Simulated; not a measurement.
# NiPt in the L10 ordering: electron–phonon coupling and resistivity

How good a conductor is NiPt in the L10 ordering when only phonons scatter, and how much computing does the answer need?

Program: an electronic-structure code. Level of theory: DFT PBEsol, scalar-relativistic, plane waves, PAW. Results are calculated unless marked as measured.

This is a report of a sequence of runs, with most program output left out.

The structure was built from a prototype and need not be the compound's stable phase.

### 1. The structure

It takes space group P4/mmm (No. 123, tetragonal). Conventional cell: a = 2.638 Å, b = 2.638 Å, c = 3.731 Å, α = 90.00°, β = 90.00°, γ = 90.00°. Nearest to Ni lie 4 Ni at 2.64 Å and 8 Pt at 2.64 Å. Nearest to Pt lie 4 Pt at 2.64 Å and 8 Ni at 2.64 Å. Farther neighbours are not listed.

### 2. Relaxation

The structure is brought to rest under this functional.

input.yaml reads:

```yaml
crystal:
  lattice:
    - [2.63801, 0.0, 0.0]
    - [0.0, 2.63801, 0.0]
    - [0.0, 0.0, 3.73075]
  atoms:
    - { symbol: Ni, position: [0.0, 0.0, 0.0], spin: 0.68 }
    - { symbol: Pt, position: [0.5, 0.5, 0.5], spin: 0.28 }
kpoints:
  mp_grid: { grid: [12, 12, 8] }
hamiltonian:
  xc: pbesol
scf:
  occupations: { method: gaussian, width: 0.1 }
output:
  forces: true
  stress: true
  eigenvalues: true
  populations: true
  write_density: true
  write_potential: true
  elf: true
  volumetric_format: npy
magnetization:
  spin_polarized: true
relax:
  adjacent_minimum: "off"
  f_tol: 0.005
  max_steps: 80
  cell: { stress_tol: 0.05 }
```

Started as:

```console
$ dft run input.yaml --threads 4 --pin off --max-ram 8192MiB --backend cpu --events-out ev --progress --plain --runs-dir out
```

Run time: 20 s. Hardware: 4 threads of Arm Neoverse V2, shared host; peak memory 0.45 GiB; 73 s of CPU time.

The steps of the relaxation:

```csv
step,energy less that of the first step (eV),largest force component (eV/Å),pressure (GPa),volume (Å³)
1,0.0000,0.0000,-1.67,25.96
2,-0.0209,0.0000,-0.11,25.73
3,-0.0239,0.0000,-0.38,25.73
4,-0.0239,0.0000,0.40,25.65
5,-0.0240,0.0000,0.00,25.69
6*,-0.0238,0.0000,0.01,25.69
```

Relaxation steps marked * repeat the geometry before them on a plane-wave basis chosen anew for their cell, so energy and pressure can jump there.

The run keeps the 16 symmetry operations that it works with, so distortions that break them were not tested.

```csv
"conventional cell, symmetrised",before,after,change
a (Å),2.638,2.679,+1.6 %
b (Å),2.638,2.679,+1.6 %
c (Å),3.731,3.578,-4.1 %
volume (Å³/atom),12.98,12.84,-1.1 %
```

Final coordinates:

```xyz
2
Lattice="2.6793 0.0000 0.0000 0.0000 2.6793 0.0000 0.0000 0.0000 3.5783" Properties=species:S:1:pos:R:3 pbc="T T T"
Ni    0.0000    0.0000    0.0000
Pt    1.3397    1.3397    1.7891
```

This step gave:

| Item | Value |
| --- | --- |
| magnetization | 1.017 μB |
| absolute magnetization | 1.094 μB |
| site moments | 0.7125, 0.3338 μB |
| pressure | 0.01084 GPa |
| volume per atom | 12.84 Å³ |
| metallic on mesh | yes |
| gap on the k-mesh | 0 eV |

Spin density in the ac plane at fractional y = 0.000, with atoms of Ni within 0.2 Å of it.

Ten even steps from '_' (0.0 e/Å³) to '@' (3.0 e/Å³):
```
**==..__________________..==
......__________________....
____________________________
____________________________
____________________________
____________________________
____________________________
____________________________
____________________________
____________________________
____________________________
____________________________
____________________________
____________________________
____________________________
......__________________....
**==..__________________..==
@@**::__________________::**
```
Columns run along a (2.7 Å), rows up along c (3.6 Å). Atoms in or near the plane, at fractional coordinates: Ni at (0.00, 0.00).

ELF in the ac plane at fractional y = 0.000, with atoms of Ni within 0.2 Å of it. It is the smooth field of the valence electrons, not physical close to the nuclei.

Values, 18 rows by 14 columns:
```
0.64 0.56 0.42 0.30 0.22 0.17 0.19 0.22 0.19 0.17 0.22 0.30 0.42 0.56
0.47 0.42 0.32 0.23 0.17 0.16 0.20 0.24 0.20 0.16 0.17 0.23 0.32 0.42
0.34 0.31 0.24 0.18 0.15 0.18 0.24 0.27 0.24 0.18 0.15 0.18 0.24 0.31
0.23 0.21 0.18 0.16 0.18 0.23 0.28 0.29 0.28 0.23 0.18 0.16 0.18 0.21
0.16 0.16 0.16 0.19 0.24 0.28 0.29 0.30 0.29 0.28 0.24 0.19 0.16 0.16
0.16 0.17 0.19 0.23 0.27 0.29 0.30 0.30 0.30 0.29 0.27 0.23 0.19 0.17
0.18 0.18 0.21 0.24 0.27 0.29 0.30 0.31 0.30 0.29 0.27 0.24 0.21 0.18
0.17 0.18 0.20 0.23 0.27 0.29 0.31 0.32 0.31 0.29 0.27 0.23 0.20 0.18
0.16 0.17 0.20 0.23 0.27 0.29 0.31 0.32 0.31 0.29 0.27 0.23 0.20 0.17
0.17 0.18 0.20 0.23 0.27 0.29 0.31 0.32 0.31 0.29 0.27 0.23 0.20 0.18
0.18 0.18 0.21 0.24 0.27 0.29 0.30 0.31 0.30 0.29 0.27 0.24 0.21 0.18
0.16 0.17 0.19 0.23 0.27 0.29 0.30 0.30 0.30 0.29 0.27 0.23 0.19 0.17
0.16 0.16 0.16 0.19 0.24 0.28 0.29 0.30 0.29 0.28 0.24 0.19 0.16 0.16
0.23 0.21 0.18 0.16 0.18 0.23 0.28 0.29 0.28 0.23 0.18 0.16 0.18 0.21
0.34 0.31 0.24 0.18 0.15 0.18 0.24 0.27 0.24 0.18 0.15 0.18 0.24 0.31
0.47 0.42 0.32 0.23 0.17 0.16 0.20 0.24 0.20 0.16 0.17 0.23 0.32 0.42
0.64 0.56 0.42 0.30 0.22 0.17 0.19 0.22 0.19 0.17 0.22 0.30 0.42 0.56
0.73 0.64 0.47 0.34 0.24 0.17 0.18 0.22 0.18 0.17 0.24 0.34 0.47 0.64
```
Columns run along a (2.7 Å), rows up along c (3.6 Å). Atoms in or near the plane, at fractional coordinates: Ni at (0.00, 0.00).

Valence density in the ac plane at fractional y = 0.000, with atoms of Ni within 0.2 Å of it. It is the smooth field of the valence electrons, not physical close to the nuclei.

Ten steps, logarithmic in the rise over the least value, from '0' (0 e/Å³) to '9' (61 e/Å³):
```
98641000001468
76421000001246
43210000000123
11100000000011
00000000000000
00000000000000
00000000000000
00000000000000
00000000000000
00000000000000
00000000000000
00000000000000
00000000000000
11100000000011
43210000000123
76421000001246
98641000001468
99742000002479
```
Columns run along a (2.7 Å), rows up along c (3.6 Å). Atoms in or near the plane, at fractional coordinates: Ni at (0.00, 0.00).

The largest force is now zero by symmetry and the largest stress component 0.011 GPa.

### 3. Relaxing tightly for phonons

No force is left; the cell is relaxed once more with another smearing and tight thresholds.

input.yaml reads:

```yaml
crystal:
  lattice:
    - [2.6793029123, 0.0, 0.0]
    - [0.0, 2.6793029123, 0.0]
    - [0.0, 0.0, 3.5782748151]
  atoms:
    - { symbol: Ni, position: [0.0, 0.0, 0.0], spin: 0.78 }
    - { symbol: Pt, position: [0.5, 0.5, 0.5], spin: 0.37 }
kpoints:
  mp_grid: { grid: [12, 12, 8] }
hamiltonian:
  xc: pbesol
scf:
  occupations: { method: gaussian, width: 0.15 }
output:
  forces: true
  stress: true
  eigenvalues: true
  populations: true
magnetization:
  spin_polarized: true
relax:
  adjacent_minimum: "off"
  f_tol: 0.001
  max_steps: 60
  cell: { stress_tol: 0.01 }
```

Run time: 8.8 s. Hardware: 4 threads; peak memory 0.45 GiB; 32 s of CPU time.

Little changed from the start: no atom moved by 0.005 Å and no cell edge by 0.1 %.

Numbers from this step:

- magnetization: 0.9772 μB
- absolute magnetization: 1.051 μB
- site moments: 0.6884, 0.3174 μB
- pressure: 0.004185 GPa

The largest force is now zero by symmetry and the largest stress component 0.0048 GPa, small enough for phonons.

### 4. Phonons: q 2×2×2, k 6×6×4

Couplings are defined for a stable lattice alone, so phonons come first.

input.yaml reads:

```yaml
crystal:
  lattice:
    - [2.6792049396, 0.0, 0.0]
    - [0.0, 2.6792049396, 0.0]
    - [0.0, 0.0, 3.5782527516]
  atoms:
    - { symbol: Ni, position: [0.0, 0.0, 0.0], spin: 0.76 }
    - { symbol: Pt, position: [0.5, 0.5, 0.5], spin: 0.35 }
kpoints:
  mp_grid: { grid: [6, 6, 4] }
hamiltonian:
  xc: pbesol
scf:
  occupations: { method: gaussian, width: 0.15 }
output:
  eigenvalues: true
  populations: true
magnetization:
  spin_polarized: true
phonons:
  method: dfpt
  qmesh: [2, 2, 2]
  temperatures: { t_max: 1000, t_step: 50 }
  qpath:
    path:
      - [[0.0, 0.0, 0.0], [0.0, 0.5, 0.0], [0.5, 0.5, 0.0], [0.0, 0.0, 0.0], [0.0, 0.0, 0.5], [0.0, 0.5, 0.5], [0.5, 0.5, 0.5], [0.0, 0.0, 0.5]]
      - [[0.0, 0.5, 0.0], [0.0, 0.5, 0.5]]
      - [[0.5, 0.5, 0.0], [0.5, 0.5, 0.5]]
    npoints: 10
```

Wall time 28 s (4 threads); peak memory 0.73 GiB; 1.7 min of CPU time.

Numbers from this step:

```
magnetization                                                                  : 0.9268 μB
absolute magnetization                                                         : 0.9888 μB
site moments                                                                   : 0.6645, 0.2860 μB
zero point energy                                                              : 0.06007 eV/cell
share of imaginary modes in the plain interpolation between solved wavevectors : 0
highest frequency, solved or plainly interpolated                              : 260.8 cm⁻¹
Debye temperature (second moment)                                              : 319 K
```

Solved on the 2×2×2 mesh alone; all other wavevectors are interpolated. The phonon branches at the labelled points (cm⁻¹):

```csv
point,branch 1,branch 2,branch 3,branch 4,branch 5,branch 6
Γ,0,0,0,189,189,251
halfway,56,74,131,180,203,237
X,85,115,166,198,206,216
halfway,110,132,161,216,216,223
M,106,156,156,229,233,233
halfway,93,113,151,187,212,230
Γ,0,0,0,189,189,251
halfway,53,53,84,178,178,249
Z,83,83,120,163,163,246
halfway,82,90,127,164,206,249
R,60,98,145,166,233,261
halfway,75,150,160,175,212,245
A,100,184,184,188,188,216
halfway,74,124,150,180,202,243
Z,83,83,120,163,163,246
jump to X,85,115,166,198,206,216
halfway,88,92,164,166,221,246
R,60,98,145,166,233,261
jump to M,106,156,156,229,233,233
halfway,103,163,163,218,218,223
A,100,184,184,188,188,216
```

Lowest modes at the softest wavevector of the mesh. Modes at q = (0.500, 0.000, 0.500), with each element's share of the kinetic energy:

```csv
mode,frequency (cm⁻¹),Ni %,Pt %
1,60.4,23,77
2,97.7,0,100
3,144.7,37,63
4,166.0,100,0
5,232.7,77,23
6,260.7,63,37
```

Displacements in mode 1 (60.4 cm⁻¹), the largest set to 1, in the home cell:
```
Ni1 -1.00  0.00  0.00
Pt2  0.00  0.00 -1.00
```

Displacements in mode 6 (260.7 cm⁻¹), the largest set to 1, in the home cell:
```
Ni1  0.00  0.00  1.00
Pt2 -0.42  0.00  0.00
```

Among the solved wavevectors the lowest mode, translations apart, is 60.4 cm⁻¹, so these are real on this k mesh.

### 5. Coupling and resistivity: q 2×2×2, k 6×6×4, scattering 12×12×8

The cheapest meshes give a first estimate and the cost of a run.

Edit input.yaml of step 4 so:

```diff
@@ -29 +29,5 @@
     npoints: 10
+  electrical_resistivity:
+    mesh: [12, 12, 8]
+    temperatures: [20.0, 50.0, 77.0, 100.0, 150.0, 200.0, 300.0, 400.0, 600.0, 800.0]
+  electron_occupations: "off"
```

Run time: 2.7 min. Hardware: 4 threads; peak memory 1.2 GiB.

Numbers from this step:

- resistivity at 300 K: 6.309 μΩ cm, mean of the axes
- resistivity times mean free path: 4.88, 4.88, 5.934 × 10⁻¹⁶ Ω m² (xx, yy, zz)
- coupling λ by branch: 0.11, 0.0596, 0.0494, 0.0604, 0.0488, 0.0275 (branches by rank of frequency)
- coupling constant λ, spin up: 0.1682
- coupling constant λ, spin down: 0.4217
- log mean phonon energy ħω_log, spin up: 13.9 meV
- log mean phonon energy ħω_log, spin down: 16.07 meV
- density of states at the Fermi level, spin up: 0.8164 states/eV a spin and cell
- density of states at the Fermi level, spin down: 2.309 states/eV a spin and cell
- transport coupling constant λ_tr, spin up: 0.1937, 0.1937, 0.2016 (xx, yy, zz)
- transport coupling constant λ_tr, spin down: 0.5386, 0.5386, 0.5494 (xx, yy, zz)
- Drude plasma energy, spin up: 5.243, 5.243, 3.945 eV (xx, yy, zz)
- Drude plasma energy, spin down: 4.688, 4.688, 4.536 eV (xx, yy, zz)

Phonon-limited, linearised Boltzmann equation on a 12x12x8 mesh. The resistivity by temperature; values in μΩ cm:

```csv
temperature (K),along x,along z
20,0.0117,0.0165
50,0.297,0.435
77,0.799,1.17
100,1.30,1.91
150,2.39,3.53
200,3.45,5.10
300,5.44,8.05
400,7.32,10.8
600,10.9,16.1
800,14.3,21.2
```

Some states were left unconverged by the eigensolver. By its own test the run is not converged in the mesh. λ = 0.355 and 6.31 μΩ cm at 300 K. The run's own test puts 96 % between its two finest meshes on the component of the resistivity at 300 K that moves most, so it is not converged. By the run's own test λ of one spin channel moves by 13 % between its two finest scattering meshes.

### 6. Coupling and resistivity: q 3×3×2, k 9×9×6, scattering 12×12×12

The next rung changes the q mesh, which sets the reach of the force constants and couplings; the k mesh of the density and its response; the scattering mesh, which samples the Fermi surface.

Edit input.yaml of step 5 so:

```diff
@@ -9,3 +9,3 @@
 kpoints:
-  mp_grid: { grid: [6, 6, 4] }
+  mp_grid: { grid: [9, 9, 6] }
 hamiltonian:
@@ -21,3 +21,3 @@
   method: dfpt
-  qmesh: [2, 2, 2]
+  qmesh: [3, 3, 2]
   temperatures: { t_max: 1000, t_step: 50 }
@@ -30,4 +30,3 @@
   electrical_resistivity:
-    mesh: [12, 12, 8]
+    mesh: [12, 12, 12]
     temperatures: [20.0, 50.0, 77.0, 100.0, 150.0, 200.0, 300.0, 400.0, 600.0, 800.0]
-  electron_occupations: "off"
```

It took 5 min on 4 threads; peak memory 1.9 GiB; 19 min of CPU time.

This step gave:

```
magnetization                                     : 0.9493 μB
absolute magnetization                            : 1.026 μB
site moments                                      : 0.6636, 0.3157 μB
zero point energy                                 : 0.06061 eV/cell
highest frequency, solved or plainly interpolated : 262.6 cm⁻¹
Debye temperature (second moment)                 : 321 K
resistivity at 300 K                              : 4.984 μΩ cm, mean of the axes
resistivity times mean free path                  : 4.961, 4.961, 5.288 × 10⁻¹⁶ Ω m² (xx, yy, zz)
coupling λ by branch                              : 0.0782, 0.0545, 0.0462, 0.0578, 0.0482, 0.0268 (branches by rank of frequency)
coupling constant λ, spin up                      : 0.1384
coupling constant λ, spin down                    : 0.3656
log mean phonon energy ħω_log, spin up            : 14.84 meV
log mean phonon energy ħω_log, spin down          : 17.39 meV
density of states at the Fermi level, spin up     : 0.7025 states/eV a spin and cell
density of states at the Fermi level, spin down   : 2.258 states/eV a spin and cell
transport coupling constant λ_tr, spin up         : 0.147, 0.147, 0.1583 (xx, yy, zz)
```

Resistivity, by row:

```csv
T (K),ρ_xx (μΩ cm),ρ_yy,ρ_zz,"ρ by Ziman's lowest order, mean","ρ by relaxation times, mean",within 2 % of the coarser mesh
20,0.006073,0.006073,0.00761,0.01558,0.007173,no
50,0.217,0.217,0.2936,0.354,0.2461,no
77,0.6156,0.6156,0.8487,0.8953,0.7004,no
100,1.013,1.013,1.411,1.41,1.159,no
150,1.894,1.894,2.664,2.548,2.183,no
200,2.749,2.749,3.876,3.678,3.174,no
300,4.385,4.385,6.181,5.918,5.069,no
400,5.957,5.957,8.382,8.155,6.885,no
600,8.986,8.986,12.59,12.65,10.38,no
800,11.94,11.94,16.65,17.18,13.78,no
```

By its own test the run is not converged in the mesh. λ = 0.312 and 4.98 μΩ cm at 300 K, against 0.355 and 6.31 in the run with q 2×2×2, k 6×6×4, scattering 12×12×8 (-12.3 % and -21.0 %). The run's own test puts 110 % between its two finest meshes on the component of the resistivity at 300 K that moves most, more than that change. By the run's own test λ of one spin channel moves by 122 % between its two finest scattering meshes.

### 7. Resistivity: other temperatures

The coarse run is repeated with another list of temperatures.

input.yaml, the sections that differ from step 6:

```yaml
kpoints:
  mp_grid: { grid: [6, 6, 4] }
phonons:
  method: dfpt
  qmesh: [2, 2, 2]
  temperatures: { t_max: 1000, t_step: 50 }
  qpath:
    path:
      - [[0.0, 0.0, 0.0], [0.0, 0.5, 0.0], [0.5, 0.5, 0.0], [0.0, 0.0, 0.0], [0.0, 0.0, 0.5], [0.0, 0.5, 0.5], [0.5, 0.5, 0.5], [0.0, 0.0, 0.5]]
      - [[0.0, 0.5, 0.0], [0.0, 0.5, 0.5]]
      - [[0.5, 0.5, 0.0], [0.5, 0.5, 0.5]]
    npoints: 10
  electrical_resistivity:
    mesh: [12, 12, 8]
    temperatures: [273.15, 293.15, 298.15, 300.0, 350.0]
  electron_occupations: "off"
# crystal, hamiltonian, scf, output, magnetization: as in step 6
```

Run time: 1.7 min. Hardware: 4 threads; peak memory 0.83 GiB.

Numbers from this step:

- magnetization: 0.9268 μB
- absolute magnetization: 0.9888 μB
- site moments: 0.6645, 0.2860 μB
- zero point energy: 0.06007 eV/cell
- highest frequency, solved or plainly interpolated: 260.8 cm⁻¹
- Debye temperature (second moment): 319 K
- resistivity at 300 K: 6.309 μΩ cm, mean of the axes
- resistivity times mean free path: 4.88, 4.88, 5.934 × 10⁻¹⁶ Ω m² (xx, yy, zz)
- coupling λ by branch: 0.11, 0.0596, 0.0494, 0.0604, 0.0488, 0.0275 (branches by rank of frequency)
- coupling constant λ, spin up: 0.1682
- coupling constant λ, spin down: 0.4217
- log mean phonon energy ħω_log, spin up: 13.9 meV
- log mean phonon energy ħω_log, spin down: 16.07 meV
- density of states at the Fermi level, spin up: 0.8164 states/eV a spin and cell
- density of states at the Fermi level, spin down: 2.309 states/eV a spin and cell
- transport coupling constant λ_tr, spin up: 0.1937, 0.1937, 0.2016 (xx, yy, zz)

Phonon-limited, linearised Boltzmann equation on a 12x12x8 mesh. Table of resistivity by temperature; values in μΩ cm:

```csv
temperature (K),along x,along z
273.1,4.92,7.27
293.1,5.31,7.85
298.1,5.40,8.00
300.0,5.44,8.05
350.0,6.39,9.46
```

Some states were left unconverged by the eigensolver. By its own test the run is not converged in the mesh. λ = 0.355 and 6.31 μΩ cm at 300 K, against 0.355 and 6.31 in the run with q 2×2×2, k 6×6×4, scattering 12×12×8 (+0.0 % and +0.0 %). By the run's own test λ of one spin channel moves by 13 % between its two finest scattering meshes.

### 8. Coupling and resistivity: volume × 1.06

A change of volume stiffens or softens the phonons and widens or narrows the bands.

Edit input.yaml of step 7 so:

```diff
@@ -2,5 +2,5 @@
   lattice:
-    - [2.6792049396, 0.0, 0.0]
-    - [0.0, 2.6792049396, 0.0]
-    - [0.0, 0.0, 3.5782527516]
+    - [2.7317517103, 0.0, 0.0]
+    - [0.0, 2.7317517103, 0.0]
+    - [0.0, 0.0, 3.6484323874]
   atoms:
@@ -31,3 +31,3 @@
     mesh: [12, 12, 8]
-    temperatures: [273.15, 293.15, 298.15, 300.0, 350.0]
+    temperatures: [20.0, 50.0, 77.0, 100.0, 150.0, 200.0, 300.0, 400.0, 600.0, 800.0]
   electron_occupations: "off"
```

Run time: 2.8 min. Hardware: 4 threads; peak memory 1.2 GiB; 11 min of CPU time.

Numbers from this step:

| Item | Value |
| --- | --- |
| magnetization | 1.105 μB |
| absolute magnetization | 1.187 μB |
| site moments | 0.7910, 0.3464 μB |
| volume per atom | 13.61 Å³ |
| zero point energy | 0.05177 eV/cell |
| highest frequency, solved or plainly interpolated | 223 cm⁻¹ |
| Debye temperature (second moment) | 274 K |
| resistivity at 300 K | 6.403 μΩ cm, mean of the axes |
| resistivity times mean free path | 5.259, 5.259, 6.404 × 10⁻¹⁶ Ω m² (xx, yy, zz) |
| coupling λ by branch | 0.117, 0.0749, 0.0644, 0.0769, 0.0628, 0.0348 (branches by rank of frequency) |
| coupling constant λ, spin up | 0.1706 |
| coupling constant λ, spin down | 0.4878 |
| log mean phonon energy ħω_log, spin up | 12.61 meV |
| log mean phonon energy ħω_log, spin down | 14.44 meV |
| density of states at the Fermi level, spin up | 0.5544 states/eV a spin and cell |
| density of states at the Fermi level, spin down | 2.534 states/eV a spin and cell |

Phonon-limited, linearised Boltzmann equation on a 12x12x8 mesh. The resistivity by temperature; values in μΩ cm:

```csv
temperature (K),along x,along z
20,0.0147,0.0227
50,0.340,0.531
77,0.874,1.37
100,1.37,2.16
150,2.42,3.84
200,3.43,5.43
300,5.36,8.49
400,7.27,11.5
600,11.1,17.4
800,15.1,23.4
```

By its own test the run is not converged in the mesh. λ = 0.431 and 6.40 μΩ cm at 300 K, against 0.355 and 6.31 in the run with q 2×2×2, k 6×6×4, scattering 12×12×8 (+21.2 % and +1.5 %). The run's own test puts 95 % between its two finest meshes on the component of the resistivity at 300 K that moves most, more than that change; on the next coarser mesh the mean ρ changes by -0.8 % between the two runs, against +1.5 % on the finest. By the run's own test λ of one spin channel moves by 55 % between its two finest scattering meshes.

(Part 1 of 2 ends here.)

[Logs are printed without paths, hosts, clocks, repeated set-up lines and the standing remarks that a program may print on its own settings, such as how far it seeks lower states.]

[Hosts, paths, dates, database ids (printed as entryN), source tags and the programs' standing remarks are cut or masked in the printed files.]
